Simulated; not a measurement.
# SnGe (honeycomb monolayer): band edges against the vacuum level, part 2 of 2

Aim: where the band edges of SnGe (honeycomb monolayer) lie below the vacuum, level by level.

Density functionals and G0W0, plane waves, PAW, Coulomb interaction cut off across the vacuum. Known limits of the many-body steps: not at the basis limit; coarse mesh for a sheet; no spin-orbit coupling.

So far. Step 4 (HSE06, 3×3×1 mesh): The gap stands +0.15 eV against PBEsol. Step 5 (PBE0, 3×3×1 mesh): The gap stands +0.77 eV against PBEsol.

## Step 6: G0W0@PBEsol, 140 bands, 6×6×1 mesh

Now the one-shot GW correction: screening in the RPA, then the self-energy of the levels asked for. This step takes PAW set soft_1 files.

This step: G0W0 on PBEsol, plane waves, PAW; PAW set soft_1.

input.yaml reads:

```yaml
crystal:
  lattice:
    - [4.3015682182, 0.0, 0.0]
    - [-2.1507841091, 3.725267353, 0.0]
    - [0.0, 0.0, 24.7]
  atoms:
    - { symbol: Sn, position: [0.3333333333, 0.6666666667, 0.484847451] }
    - { symbol: Ge, position: [0.6666666667, 0.3333333333, 0.515152549] }
  periodic: [true, true, false]
kpoints:
  mp_grid: { grid: [6, 6, 1] }
hamiltonian:
  xc: pbesol
  pseudopotentials: { kind: paw, paw: { folder: soft_1 }, xc_functional: pbe }
scf:
  occupations: { method: fixed }
gw:
  n_empty_bands: 126
  ecut_chi: 27.0
  qp_bands: [v2, c2]
  qp_kpoints: band_edges
  screening: { model: contour_deformation }
```

On the command line:

```console
> dft run input.yaml --threads 8 --pin off --max-ram 17510MiB --backend cpu --events-out ev --progress --plain --runs-dir out
```

Numbers of over 12 decimals in the logs are rounded to 6 here.

The program printed:

```text
[...]
Crystal: 2 atoms, lattice volume = 395.805 Å³
Basis set: ecut = 420 eV, 7673 PW (Γ)
Bands: 18, of which v1, the nominal top of the filled ones, is band 14 counted from 1 (13 counted from 0)
Symmetry: 6 space group operations
[...]
k-points: 7 of 36 (time reversal used)
[...]
5    16     -1.2976    -7.6816    -3.9439   -11.9675  0.5891    -0.8654    -0.9555  root ?
     6    13     -7.7227   -13.8866     2.7379   -11.3481  0.4764    -7.5347    -7.5234  root ?
     6    14     -4.5012   -11.0926     0.2923   -11.0152  0.5679    -4.2963    -4.2863  root ?
     6    15     -4.3037    -8.3449    -2.1649   -10.7467  0.5721    -4.0486    -4.0666  root ?
     6    16     -0.3604    -3.9164    -3.5836    -7.5418  0.6119    -0.3184    -0.3187  root
[key lines of the parts left out:]
SCF converged after 8 iterations
Free energy (F): -10202.149072 eV
Fermi energy:    -4.501201 eV
```

Run time: 15 s. Hardware: 8 threads of Arm Neoverse V2, shared host; peak memory 1.9 GiB; 1.8 min of CPU time.

This step gave:

* bands summed: 140
* plane waves in the screening matrix: 123
* G0W0 gap on the mesh: 0.2196 eV
* k of the valence top: 0.3333, 0.3333, 0
* k of the conduction bottom: 0.3333, 0.3333, 0
* starting gap on the mesh: 0.1975 eV
* least direct G0W0 gap on the computed points: 0.2196 eV

The gap on the mesh goes from 0.20 eV to 0.22 eV, a correction of +0.02 eV. The program marks an edge row as in doubt. Between the two edge states, bare exchange in place of the xc potential would open the gap by 2.48 eV, and correlation takes back 2.46 eV.

## Step 7: G0W0@PBEsol, 370 bands, 6×6×1 mesh

Bands and screening cutoff are moved together, since each hides the error of the other.

input.yaml: that of step 6 with these lines changed.

```diff
@@ -17,4 +17,4 @@
 gw:
-  n_empty_bands: 126
-  ecut_chi: 27.0
+  n_empty_bands: 356
+  ecut_chi: 54.0
   qp_bands: [v2, c2]
```

The program printed:

```text
[...]
Crystal: 2 atoms, lattice volume = 395.805 Å³
Basis set: ecut = 420 eV, 7673 PW (Γ)
Bands: 18, of which v1, the nominal top of the filled ones, is band 14 counted from 1 (13 counted from 0)
Symmetry: 6 space group operations
[...]
k-points: 7 of 36 (time reversal used)
[...]
5    16     -1.2976    -7.6816    -4.1071   -11.9675  0.5861    -1.1054    -1.1188  root ?
     6    13     -7.7227   -13.8866     2.5533   -11.3481  0.4770    -7.7082    -7.7080  root ?
     6    14     -4.5012   -11.0926     0.0742   -11.0152  0.5621    -4.5044    -4.5044  root ?
     6    15     -4.3037    -8.3449    -2.3644   -10.7467  0.5681    -4.2660    -4.2662  root ?
     6    16     -0.3604    -3.9164    -3.6938    -7.5418  0.6017    -0.4270    -0.4289  root
[key lines of the parts left out:]
SCF converged after 8 iterations
Free energy (F): -10202.149072 eV
Fermi energy:    -4.501201 eV
```

The job ended after 79 s (8 threads; peak memory 5.7 GiB).

This step gave:

```
bands summed                                 : 370
plane waves in the screening matrix          : 383
G0W0 gap on the mesh                         : 0.2382 eV
k of the valence top                         : 0.3333, 0.3333, 0
k of the conduction bottom                   : 0.3333, 0.3333, 0
starting gap on the mesh                     : 0.1975 eV
least direct G0W0 gap on the computed points : 0.2382 eV
```

Against the run with 6×6×1 mesh, 126 empty bands, screening to 27 eV, PAW set soft_1 files, the gap moves by +0.019 eV.

## Step 8: G0W0@PBEsol, 781 bands, 6×6×1 mesh

input.yaml: that of step 7 with these lines changed.

```diff
@@ -16,5 +16,6 @@
   occupations: { method: fixed }
+  convergence: { dr2_threshold: 1.0e-10 }
 gw:
-  n_empty_bands: 356
-  ecut_chi: 54.0
+  n_empty_bands: 767
+  ecut_chi: 90.0
   qp_bands: [v2, c2]
```

The program printed:

```text
[...]
Crystal: 2 atoms, lattice volume = 395.805 Å³
Basis set: ecut = 420 eV, 7673 PW (Γ)
Bands: 18, of which v1, the nominal top of the filled ones, is band 14 counted from 1 (13 counted from 0)
Symmetry: 6 space group operations
[...]
k-points: 7 of 36 (time reversal used)
[...]
1    16     -2.1066    -5.3620    -3.6948    -8.9210  0.5444    -2.2375    -2.2424  root ?
[...]
6    13     -7.7222   -13.8866     2.4474   -11.3481  0.4784    -7.8159    -7.8134  root ?
     6    14     -4.5008   -11.0925    -0.0472   -11.0152  0.5612    -4.6305    -4.6253  root ?
     6    15     -4.3032    -8.3448    -2.4864   -10.7467  0.5675    -4.3855    -4.3877  root ?
     6    16     -0.3598    -3.9166    -3.7486    -7.5417  0.5970    -0.4781    -0.4833  root ?
[key lines of the parts left out:]
SCF converged after 10 iterations
Free energy (F): -10202.149072 eV
Fermi energy:    -4.500768 eV
```

Run time: 6.4 min. Hardware: 8 threads; peak memory 14 GiB; 50 min of CPU time.

Numbers from this step:

* bands summed: 781
* plane waves in the screening matrix: 777
* G0W0 gap on the mesh: 0.2376 eV
* k of the valence top: 0.3333, 0.3333, 0
* k of the conduction bottom: 0.3333, 0.3333, 0
* starting gap on the mesh: 0.1975 eV
* least direct G0W0 gap on the computed points: 0.2376 eV

Against the run with 6×6×1 mesh, 356 empty bands, screening to 54 eV, PAW set soft_1 files, the gap moves by −0.001 eV.

## Step 9: Edges on one scale

Energies in eV below the vacuum level of the top face. Times are wall times on 8 threads of Arm Neoverse V2, shared host, good to a factor of about two.

| level | mesh | ionisation potential | electron affinity | difference | time |
| --- | --- | --- | --- | --- | --- |
| PBEsol | 6×6×1 | 4.65 | 4.45 | 0.20 | 2.4 s |
| r2SCAN | 6×6×1 | 4.77 | 4.52 | 0.25 | 3.3 s |
| HSE06 | 3×3×1 | 4.79 | 4.44 | 0.35 | 14 s |
| PBE0 | 3×3×1 | 5.11 | 4.14 | 0.97 | 14 s |
| G0W0@PBEsol, 140 bands | 6×6×1 | 4.43 | 4.22 | 0.22 | 15 s |
| G0W0@PBEsol, 370 bands | 6×6×1 | 4.65 | 4.41 | 0.24 | 79 s |
| G0W0@PBEsol, 781 bands | 6×6×1 | 4.77 | 4.54 | 0.24 | 6.4 min |

## Step 10: What came out

- PBEsol: IP 4.65 eV, EA 4.45 eV
- r2SCAN: IP 4.77 eV, EA 4.52 eV
- HSE06: IP 4.79 eV, EA 4.44 eV
- PBE0: IP 5.11 eV, EA 4.14 eV
- G0W0@PBEsol, 781 bands (short of the band limit): IP 4.77 eV, EA 4.54 eV
- estimated G0W0 limit: IP 4.88 eV, EA 4.65 eV
- known limits: not at the basis limit; coarse mesh for a sheet; no spin-orbit coupling

What this shows: From 140 to 781 bands the ionisation potential grows by +0.34 eV while the gap changes by +0.02 eV. A line in one over the bands estimates limits of 4.88 eV and 4.65 eV; the pair below gives 4.79 eV for the first, so the estimate is still climbing and is likely low. Against PBEsol, G0W0 at that limit moves the valence edge by −0.23 eV and the conduction edge by −0.19 eV. The sheet has a dipole: the vacuum levels of its two faces differ (by 0.30 eV in one of the runs), so the bottom face's values shift. Absolute G0W0 levels, the valence edge above all, usually converge more slowly with bands than the gap, and all values hold for this one mesh. The mesh in the plane is coarse for a sheet; gap and any exciton binding can still move on denser ones. The many-body steps are scalar-relativistic: spin-orbit coupling is not in them. The program marks a band-edge row as in doubt, so the gap is less sure than its digits.

[Paths, hosts, dates, memory and timing lines, banners, echoed tables and standing remarks are left out of the program output.]

[Logs are printed without paths, hosts, clocks, repeated set-up lines and the standing remarks that a program may print on its own settings, such as how far it seeks lower states.]

[Runs of the session that timed out or met a known fault of the program may be left out.]

[Cells called generated may have been cut or substituted from an entry of the Crystallography Open Database or the Materials Project.]

[Hosts, paths, dates, database ids (printed as entryN), source tags and the programs' standing remarks are cut or masked in the printed files.]
